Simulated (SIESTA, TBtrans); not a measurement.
## bicyclooctanedithiolate between adatoms on two Pt(111) faces, 3 x 3 cell: electron transport

A study of how the conductance of bicyclooctanedithiolate between adatoms on two Pt(111) faces, 3 x 3 cell changes with the level of theory. The current runs along the third cell vector; the first and last atoms are layers of the leads.

Main program and level: SIESTA 5.4.2 and TBtrans 5.4.2; PBE, numerical atomic orbitals (DZP), PseudoDojo norm-conserving files converted to PSML; other levels are named step by step, in the first sound run; inputs show where later runs differ.

This is a report of a sequence of runs, with most program output left out.

### 1. Starting point

The cell holds 96 atoms: 74 Pt, 2 S, 12 H and 8 C. Cell: a = 8.422 Å, b = 8.422 Å, c = 29.890 Å, α = 90.0°, β = 90.0°, γ = 60.0°. Regions: left electrode layer, 27 atoms (27 Pt); scattering region, 42 atoms (20 Pt, 2 S, 12 H and 8 C); right electrode layer, 27 atoms (27 Pt). The structure's axis is c.

### 2. The electrode

The half-infinite leads enter through self-energies, which come from the Hamiltonian of one bulk principal layer. This run also gives the lead's Fermi level, to which the junction is matched.

The input, ELEC.fdf:

```
SystemLabel ELEC
NumberOfAtoms 27
NumberOfSpecies 4
%block ChemicalSpeciesLabel
  1 78 Pt
  2 16 S
  3 1 H
  4 6 C
%endblock ChemicalSpeciesLabel
LatticeConstant 1.0 Ang
%block LatticeVectors
  8.421642 0.000000 0.000000
  4.210821 7.293356 0.000000
  0.000000 0.000000 6.876242
%endblock LatticeVectors
AtomicCoordinatesFormat Ang
%block AtomicCoordinatesAndAtomicSpecies
  0.000000 0.000000 1.146040 1
  1.403607 2.431119 1.146040 1
  2.807214 4.862237 1.146040 1
  2.807214 0.000000 1.146040 1
  4.210821 2.431119 1.146040 1
  5.614428 4.862237 1.146040 1
  5.614428 0.000000 1.146040 1
  7.018035 2.431119 1.146040 1
  8.421642 4.862237 1.146040 1
  1.403607 0.810373 3.438121 1
  2.807214 3.241491 3.438121 1
  4.210821 5.672610 3.438121 1
  4.210821 0.810373 3.438121 1
  5.614428 3.241491 3.438121 1
  7.018035 5.672610 3.438121 1
  7.018035 0.810373 3.438121 1
  8.421642 3.241491 3.438121 1
  9.825249 5.672610 3.438121 1
  2.807214 1.620746 5.730201 1
  4.210821 4.051864 5.730201 1
  5.614428 6.482983 5.730201 1
  5.614428 1.620746 5.730201 1
  7.018035 4.051864 5.730201 1
  8.421642 6.482983 5.730201 1
  8.421642 1.620746 5.730201 1
  9.825249 4.051864 5.730201 1
  11.228856 6.482983 5.730201 1
%endblock AtomicCoordinatesAndAtomicSpecies
XC.Functional GGA
XC.Authors PBE
PAO.BasisSize DZP
PAO.EnergyShift 0.01 Ry
PAO.SplitNorm 0.15
Mesh.Cutoff 300 Ry
ElectronicTemperature 300 K
Spin non-polarized
MaxSCFIterations 200
SCF.MustConverge true
SCF.DM.Tolerance 0.0001
SCF.H.Tolerance 0.001 eV
SCF.Mixer.Method Pulay
SCF.Mixer.Weight 0.05
SCF.Mixer.History 10
WriteMullikenPop 1
%block kgrid.MonkhorstPack
  4 0 0 0.0
  0 4 0 0.0
  0 0 14 0.0
%endblock kgrid.MonkhorstPack
Diag.ParallelOverK true
TS.HS.Save true
TS.DE.Save true
```

Run with:

```bash
OMP_NUM_THREADS=1 mpirun -n 4 siesta ELEC.fdf > dzp.lead.out
```

Elapsed: 3 min, on 4 MPI ranks of Arm Neoverse V1, shared host; peak memory 1.1 GiB.

Numbers from this step:

| Quantity | Value |
| --- | --- |
| free energy | -95917.2798 eV |
| Fermi energy | -2.052 eV |
| orbitals | 513 |
| largest coupling past the next principal layer | 0 eV |

SIESTA lists orbital radii in bohr. The longest on the lead's atoms, 6.39 bohr, is 3.38 Å, so two such orbitals overlap up to 6.77 Å; the nearest atoms of layers two apart are 9.31 Å apart. The projectors of the pseudopotentials let the Hamiltonian reach a little farther than the overlap.

The open system couples each principal layer to its neighbours alone. The stored Hamiltonian has no element past the next layer.

### 3. The junction at zero bias, case PBE, DZP

This step: PBE, numerical atomic orbitals (DZP), PseudoDojo norm-conserving files converted to PSML; periodic run of the junction (SIESTA 5.4.2).

The junction runs as a periodic cell, and its Hamiltonian is saved for the transmission.

The input, DEV.fdf:

```
SystemLabel DEV
NumberOfAtoms 96
NumberOfSpecies 4
%block ChemicalSpeciesLabel
  1 78 Pt
  2 16 S
  3 1 H
  4 6 C
%endblock ChemicalSpeciesLabel
LatticeConstant 1.0 Ang
%block LatticeVectors
  8.421642 0.000000 0.000000
  4.210821 7.293356 0.000000
  0.000000 0.000000 29.889601
%endblock LatticeVectors
AtomicCoordinatesFormat Ang
%block AtomicCoordinatesAndAtomicSpecies
  0.000000 0.000000 1.146040 1
  1.403607 2.431119 1.146040 1
  2.807214 4.862237 1.146040 1
  2.807214 0.000000 1.146040 1
  4.210821 2.431119 1.146040 1
  5.614428 4.862237 1.146040 1
  5.614428 0.000000 1.146040 1
  7.018035 2.431119 1.146040 1
  8.421642 4.862237 1.146040 1
  1.403607 0.810373 3.438121 1
  2.807214 3.241491 3.438121 1
  4.210821 5.672610 3.438121 1
  4.210821 0.810373 3.438121 1
  5.614428 3.241491 3.438121 1
  7.018035 5.672610 3.438121 1
  7.018035 0.810373 3.438121 1
  8.421642 3.241491 3.438121 1
  9.825249 5.672610 3.438121 1
  2.807214 1.620746 5.730201 1
  4.210821 4.051864 5.730201 1
  5.614428 6.482983 5.730201 1
  5.614428 1.620746 5.730201 1
  7.018035 4.051864 5.730201 1
  8.421642 6.482983 5.730201 1
  8.421642 1.620746 5.730201 1
  9.825249 4.051864 5.730201 1
  11.228856 6.482983 5.730201 1
  4.210821 2.431119 7.793074 1
  5.555277 2.162189 9.701615 2
  3.325127 0.602811 10.877360 3
[... 60 atom lines left out ...]
  5.614428 1.620746 28.743561 1
  7.018035 4.051864 28.743561 1
  8.421642 6.482983 28.743561 1
  8.421642 1.620746 28.743561 1
  9.825249 4.051864 28.743561 1
  11.228856 6.482983 28.743561 1
%endblock AtomicCoordinatesAndAtomicSpecies
XC.Functional GGA
XC.Authors PBE
PAO.BasisSize DZP
PAO.EnergyShift 0.01 Ry
PAO.SplitNorm 0.15
Mesh.Cutoff 300 Ry
ElectronicTemperature 300 K
Spin non-polarized
MaxSCFIterations 200
SCF.MustConverge true
SCF.DM.Tolerance 0.0001
SCF.H.Tolerance 0.001 eV
SCF.Mixer.Method Pulay
SCF.Mixer.Weight 0.05
SCF.Mixer.History 10
WriteMullikenPop 1
%block kgrid.MonkhorstPack
  4 0 0 0.0
  0 4 0 0.0
  0 0 2 0.0
%endblock kgrid.MonkhorstPack
%block TS.Elecs
  Left
  Right
%endblock TS.Elecs
%block TS.Elec.Left
  HS ELEC.TSHS
  chemical-potential Left
  semi-inf-direction -A3
  electrode-position 1
  bulk false
  Eta 0.0001 eV
  Out-of-core true
  tbt.Out-of-core false
%endblock TS.Elec.Left
%block TS.Elec.Right
  HS ELEC.TSHS
  chemical-potential Right
  semi-inf-direction +A3
  electrode-position end -1
  bulk false
  Eta 0.0001 eV
  Out-of-core true
  tbt.Out-of-core false
%endblock TS.Elec.Right
%block TS.ChemPots
  Left
  Right
%endblock TS.ChemPots
%block TS.ChemPot.Left
  mu V/2
  contour.eq
    begin
      C-Left
      T-Left
    end
%endblock TS.ChemPot.Left
%block TS.Contour.C-Left
  part circle
  from -120.0 eV + V/2 to -10 kT + V/2
  points 40
  method g-legendre
%endblock TS.Contour.C-Left
%block TS.Contour.T-Left
  part tail
  from prev to inf
  points 10
  method g-fermi
%endblock TS.Contour.T-Left
%block TS.ChemPot.Right
  mu -V/2
  contour.eq
    begin
      C-Right
      T-Right
    end
%endblock TS.ChemPot.Right
%block TS.Contour.C-Right
  part circle
  from -120.0 eV - V/2 to -10 kT - V/2
  points 40
  method g-legendre
%endblock TS.Contour.C-Right
%block TS.Contour.T-Right
  part tail
  from prev to inf
  points 10
  method g-fermi
%endblock TS.Contour.T-Right
TS.Elecs.Neglect.Principal true
TS.Contours.Eq.Pole 2.5 eV
%block TS.Contours.nEq
  neq
%endblock TS.Contours.nEq
%block TS.Contour.nEq.neq
  part line
  from -|V|/2 - 5 kT to |V|/2 + 5 kT
  delta 0.02 eV
  method mid-rule
%endblock TS.Contour.nEq.neq
SaveElectrostaticPotential true
DM.UseSaveDM true
SolutionMethod diagon
TS.HS.Save true
```

Run with:

```bash
OMP_NUM_THREADS=1 mpirun -n 4 siesta DEV.fdf > dzp.scf0.out
```

Run time: 59 min. Hardware: 4 MPI ranks; peak memory 1.9 GiB.

Numbers from this step:

* free energy: -264968.6612 eV
* Fermi energy: -3.213 eV
* orbitals: 1596

This run is periodic; the leads' self-energies come in only at the next step. The largest force on an atom between the electrode layers is 1.7 eV/Å, so this geometry lies well off its minimum at this level.

### 4. T(E) at 0 V, case PBE, DZP

This step: PBE, numerical atomic orbitals (DZP), PseudoDojo norm-conserving files converted to PSML; Hamiltonian of the periodic cell between leads' self-energies (TBtrans 5.4.2).

T(E) comes from the Green function of the saved Hamiltonian with both leads attached, energy by energy.

The input, TBT.fdf:

```
TS.Voltage 0 eV
TBT.HS DEV.TSHS
%block TBT.k
  4 0 0 0.0
  0 4 0 0.0
  0 0 1 0.0
%endblock TBT.k
%block TBT.Contour.line
  from -1.02 eV to 1.02 eV
  delta 0.04 eV
  method mid-rule
%endblock TBT.Contour.line
TBT.T.Bulk true
TBT.DOS.Gf true
TBT.T.Eig 3
TBT.Elecs.Eta 0.0001 eV
%include DEV.fdf
```

Run with:

```bash
OMP_NUM_THREADS=1 mpirun -n 4 tbtrans TBT.fdf > dzp.tbt0.out
```

Elapsed: 29 min, on 4 MPI ranks; peak memory 0.7 GiB.

Numbers from this step:

- transmission at the Fermi level: 0.02527
- open channels of the lead: 16.23
- conductance: 0.02517 G₀

One spin. Transmission against energy, zero at the Fermi level:

| energy (eV) | transmission |
| --- | --- |
| -1.000 | 0.0361 |
| -0.920 | 0.0383 |
| -0.880 | 0.0433 |
| -0.800 | 0.0889 |
| -0.720 | 0.0778 |
| -0.640 | 0.144 |
| -0.600 | 0.140 |
| -0.520 | 0.117 |
| -0.480 | 0.134 |
| -0.440 | 0.116 |
| -0.360 | 0.109 |
| -0.320 | 0.0907 |
| -0.240 | 0.0625 |
| -0.160 | 0.0407 |
| -0.120 | 0.0314 |
| -0.040 | 0.0245 |
| 0.000 | 0.0253 |
| 0.040 | 0.0235 |
| 0.120 | 0.0227 |
| 0.160 | 0.0215 |
| 0.240 | 0.0198 |
| 0.320 | 0.0125 |
| 0.360 | 0.00805 |
| 0.440 | 0.00437 |
| 0.520 | 0.00458 |
| 0.600 | 0.00347 |
| 0.640 | 0.00167 |
| 0.720 | 9.2e-4 |
| 0.800 | 6.5e-4 |
| 0.880 | 5.1e-4 |
| 0.920 | 4.5e-4 |
| 1.000 | 3.8e-4 |

At the mean Fermi level; k in fractions of b1, b2. Transmission by k:

| k1 | k2 | weight | t |
| --- | --- | --- | --- |
| -0.25 | -8.54e-18 | 0.125 | 0.02137 |
| 0 | 0 | 0.0625 | 0.01504 |
| 0.5 | 1.71e-17 | 0.0625 | 0.02522 |
| -0.25 | 0.25 | 0.125 | 0.04162 |
| 0 | 0.25 | 0.125 | 0.02115 |
| 0.25 | 0.25 | 0.125 | 0.01865 |
| 0.5 | 0.25 | 0.125 | 0.02819 |
| -0.25 | 0.5 | 0.125 | 0.02814 |
| 0 | 0.5 | 0.0625 | 0.02515 |
| 0.5 | 0.5 | 0.0625 | 0.02076 |

One spin. Table of open channels of the lead by energy, zero at the Fermi level:

| energy (eV) | open channels of the lead |
| --- | --- |
| -1.000 | 16.8 |
| -0.920 | 15.7 |
| -0.800 | 14.6 |
| -0.720 | 13.9 |
| -0.600 | 14.6 |
| -0.520 | 13.9 |
| -0.440 | 16.8 |
| -0.320 | 17.2 |
| -0.240 | 17.6 |
| -0.160 | 18.5 |
| -0.040 | 16.6 |
| 0.000 | 16.2 |
| 0.040 | 13.2 |
| 0.160 | 11.1 |
| 0.240 | 9.18 |
| 0.320 | 7.68 |
| 0.440 | 8.98 |
| 0.520 | 7.68 |
| 0.600 | 6.93 |
| 0.720 | 6.19 |
| 0.800 | 5.81 |
| 0.920 | 5.81 |
| 1.000 | 5.81 |

Eigenchannel transmission against energy, zero at the Fermi level:

| energy (eV) | channel 1 | channel 2 | channel 3 |
| --- | --- | --- | --- |
| -1.000 | 0.0296 | 0.00424 | 0.00221 |
| -0.960 | 0.0320 | 0.00424 | 0.00202 |
| -0.880 | 0.0372 | 0.00462 | 0.00152 |
| -0.840 | 0.0454 | 0.00629 | 0.00107 |
| -0.800 | 0.0722 | 0.0158 | 9.9e-4 |
| -0.720 | 0.0683 | 0.00888 | 6.1e-4 |
| -0.680 | 0.0958 | 0.0112 | 3.7e-4 |
| -0.640 | 0.131 | 0.0131 | 2.2e-4 |
| -0.560 | 0.115 | 0.0168 | 9.2e-5 |
| -0.520 | 0.103 | 0.0140 | 6.4e-5 |
| -0.440 | 0.0920 | 0.0237 | 5.7e-5 |
| -0.400 | 0.0792 | 0.0232 | 4.8e-5 |
| -0.360 | 0.0775 | 0.0310 | 2.5e-5 |
| -0.280 | 0.0473 | 0.0273 | 2.7e-5 |
| -0.240 | 0.0402 | 0.0222 | 3.2e-5 |
| -0.200 | 0.0342 | 0.0189 | 3.5e-5 |
| -0.120 | 0.0196 | 0.0117 | 5.1e-5 |
| -0.080 | 0.0199 | 0.0112 | 4.9e-5 |
| -0.040 | 0.0143 | 0.0102 | 7.0e-5 |
| 0.000 | 0.0166 | 0.00858 | 7.6e-5 |
| 0.040 | 0.0161 | 0.00736 | 8.4e-5 |
| 0.080 | 0.0163 | 0.00794 | 7.8e-5 |
| 0.120 | 0.0149 | 0.00772 | 7.6e-5 |
| 0.200 | 0.0125 | 0.00604 | 7.6e-5 |
| 0.240 | 0.0131 | 0.00661 | 7.2e-5 |
| 0.280 | 0.0120 | 0.00601 | 5.7e-5 |
| 0.360 | 0.00482 | 0.00319 | 4.5e-5 |
| 0.400 | 0.00357 | 0.00222 | 4.4e-5 |
| 0.440 | 0.00312 | 0.00121 | 3.7e-5 |
| 0.520 | 0.00393 | 6.1e-4 | 3.7e-5 |
| 0.560 | 0.00620 | 4.3e-4 | 3.8e-5 |
| 0.640 | 0.00142 | 2.1e-4 | 3.7e-5 |
| 0.680 | 9.7e-4 | 1.6e-4 | 3.6e-5 |
| 0.720 | 7.7e-4 | 1.2e-4 | 3.5e-5 |
| 0.800 | 5.4e-4 | 7.7e-5 | 3.4e-5 |
| 0.840 | 4.7e-4 | 6.6e-5 | 3.4e-5 |
| 0.880 | 4.1e-4 | 5.8e-5 | 3.3e-5 |
| 0.960 | 3.3e-4 | 5.2e-5 | 2.8e-5 |
| 1.000 | 3.0e-4 | 5.2e-5 | 2.5e-5 |

The conductance is 0.0252 G0. The largest eigenchannels at the Fermi level pass 0.017 and 0.0086 (means over the transverse mesh). By hand: With G0 = 2e²/h = 77.48 µS, G = 0.0252 × 77.48 µS = 1.95 µS, a resistance of 513 kΩ a cell.

### 5. The junction at zero bias, case basis SZP

This step: PBE, numerical atomic orbitals (SZP), PseudoDojo norm-conserving files converted to PSML; periodic run of the junction (SIESTA 5.4.2).

Changed here: basis SZP. A smaller basis is cheaper as a rule and a larger one more complete; the conductance shows what that is worth. The electrode was run again at this level first.

Edit DEV.fdf of step 3 so:

```diff
@@ -57,3 +57,3 @@
 XC.Authors PBE
-PAO.BasisSize DZP
+PAO.BasisSize SZP
 PAO.EnergyShift 0.01 Ry
```

Run with:

```bash
OMP_NUM_THREADS=1 mpirun -n 4 siesta DEV.fdf > szp.scf0.out
```

It took 23 min on 4 MPI ranks; peak memory 1.6 GiB.

This step gave:

```
free energy  : -264944.0932 eV
Fermi energy : -3.294 eV
orbitals     : 1100
```

The largest force on an atom between the electrode layers is 2.6 eV/Å, so this geometry lies well off its minimum at this level.

### 6. T(E) at 0 V, case basis SZP

This step: PBE, numerical atomic orbitals (SZP), PseudoDojo norm-conserving files converted to PSML; Hamiltonian of the periodic cell between leads' self-energies (TBtrans 5.4.2).

TBT.fdf is that of step 4.

Run with:

```bash
OMP_NUM_THREADS=1 mpirun -n 4 tbtrans TBT.fdf > szp.tbt0.out
```

The job ended after 9.5 min (4 MPI ranks; peak memory 0.43 GiB).

Numbers from this step:

```
transmission at the Fermi level : 0.02316
conductance                     : 0.02405 G₀
```

One spin. The transmission by energy, zero at the Fermi level:

| energy (eV) | transmission |
| --- | --- |
| -1.000 | 0.0264 |
| -0.920 | 0.0309 |
| -0.800 | 0.0692 |
| -0.720 | 0.0594 |
| -0.640 | 0.112 |
| -0.600 | 0.108 |
| -0.520 | 0.0865 |
| -0.480 | 0.0968 |
| -0.440 | 0.0845 |
| -0.320 | 0.0750 |
| -0.240 | 0.0559 |
| -0.160 | 0.0388 |
| -0.040 | 0.0241 |
| 0.000 | 0.0232 |
| 0.040 | 0.0226 |
| 0.160 | 0.0196 |
| 0.240 | 0.0176 |
| 0.320 | 0.0104 |
| 0.440 | 0.00286 |
| 0.520 | 0.00224 |
| 0.600 | 0.00332 |
| 0.720 | 0.00123 |
| 0.800 | 6.7e-4 |
| 0.920 | 4.7e-4 |
| 1.000 | 3.9e-4 |

The conductance is 0.0240 G0, 4.4 % under that of the case PBE, DZP. The largest eigenchannels at the Fermi level pass 0.015 and 0.0077 (means over the transverse mesh).

### 7. Levels compared

This step: transmission of one junction over levels of basis, functional and code, with cost (SIESTA post-processed).

The levels are set side by side. They share one geometry, unless a row names other leads, so they differ by the settings that each row names.

Times from shared hosts. Ladder, by row:

| level | program | T at E_F, sum over listed spins | conductance (G0) | r.m.s. of T(E) from the first row | core-minutes, all zero-bias steps |
| --- | --- | --- | --- | --- | --- |
| PBE, DZP | TBtrans | 0.02527 | 0.02517 | 0 | 363.2 |
| basis SZP | TBtrans | 0.02316 | 0.02405 | 0.01386 | 135.2 |

1e-10 stands for smaller values and for energies where a level's lead has no channel. Table of transmission by energy, zero at the Fermi level:

| energy (eV) | PBE, DZP | basis SZP |
| --- | --- | --- |
| -1.000 | 0.0361 | 0.0264 |
| -0.960 | 0.0382 | 0.0305 |
| -0.880 | 0.0433 | 0.0314 |
| -0.840 | 0.0527 | 0.0408 |
| -0.800 | 0.0889 | 0.0692 |
| -0.720 | 0.0778 | 0.0594 |
| -0.680 | 0.107 | 0.0839 |
| -0.640 | 0.144 | 0.112 |
| -0.560 | 0.132 | 0.0996 |
| -0.520 | 0.117 | 0.0865 |
| -0.480 | 0.134 | 0.0968 |
| -0.440 | 0.116 | 0.0845 |
| -0.400 | 0.102 | 0.0806 |
| -0.360 | 0.109 | 0.0847 |
| -0.280 | 0.0747 | 0.0640 |
| -0.240 | 0.0625 | 0.0559 |
| -0.200 | 0.0531 | 0.0491 |
| -0.120 | 0.0314 | 0.0299 |
| -0.080 | 0.0312 | 0.0318 |
| -0.040 | 0.0245 | 0.0241 |
| 0.000 | 0.0253 | 0.0232 |
| 0.040 | 0.0235 | 0.0226 |
| 0.080 | 0.0243 | 0.0236 |
| 0.120 | 0.0227 | 0.0209 |
| 0.200 | 0.0186 | 0.0168 |
| 0.240 | 0.0198 | 0.0176 |
| 0.280 | 0.0181 | 0.0151 |
| 0.360 | 0.00805 | 0.00662 |
| 0.400 | 0.00583 | 0.00468 |
| 0.440 | 0.00437 | 0.00286 |
| 0.520 | 0.00458 | 0.00224 |
| 0.560 | 0.00667 | 0.00240 |
| 0.640 | 0.00167 | 0.00435 |
| 0.680 | 0.00116 | 0.00242 |
| 0.720 | 9.2e-4 | 0.00123 |
| 0.800 | 6.5e-4 | 6.7e-4 |
| 0.840 | 5.7e-4 | 5.8e-4 |
| 0.880 | 5.1e-4 | 5.1e-4 |
| 0.960 | 4.1e-4 | 4.3e-4 |
| 1.000 | 3.8e-4 | 3.9e-4 |

### 8. Summary of results

```json
{"conductance, PBE, DZP": "0.0252 G₀", "conductance, basis SZP": "0.0240 G₀"}
```

In words: The conductance is 0.0252 G0 by PBE, DZP and spans 0.0240 (basis SZP) to 0.0252 G0 (PBE, DZP) over the 2 levels of the ladder counted here; side tests aren't counted. So the choice hardly matters here. Among rungs that give a conductance the cost spans 135 to 363 core-minutes on shared hosts, where costs within about 30 % count as alike and the number of cycles enters too; among the ladder's rungs the cheapest within 10 % of the conductance by PBE, DZP is basis SZP, a match at the Fermi level that need not hold over the whole curve. The geometry stands as built, unrelaxed; at zero bias the first case bears forces up to 1.7 eV/Å on atoms away from the electrode layers. Semilocal functionals misplace molecular levels, as a rule towards the Fermi level. The lower face lies in the electrode layer itself, so the junction's own Hamiltonian is kept there and the leads enter by their self-energies alone. In the case basis SZP T(E) doesn't run one way near the Fermi level; it lies from 0.023 to 0.032 within 0.08 eV. The transverse mesh and the energy step were not refined, so the conductance is not shown to be converged. Spin-orbit coupling is left out. Of the session's 7 records, 1 is not shown: repeated electrode runs and relaxations, cycles of the same form as earlier ones, some side tests of settings, or summaries that rest on unsound runs.

[Logs are printed without paths, hosts, clocks, repeated set-up lines and the standing remarks that a program may print on its own settings, such as how far it seeks lower states.]

[Hosts, paths, dates, database ids (printed as entryN), source tags and the programs' standing remarks are cut or masked in the printed files.]
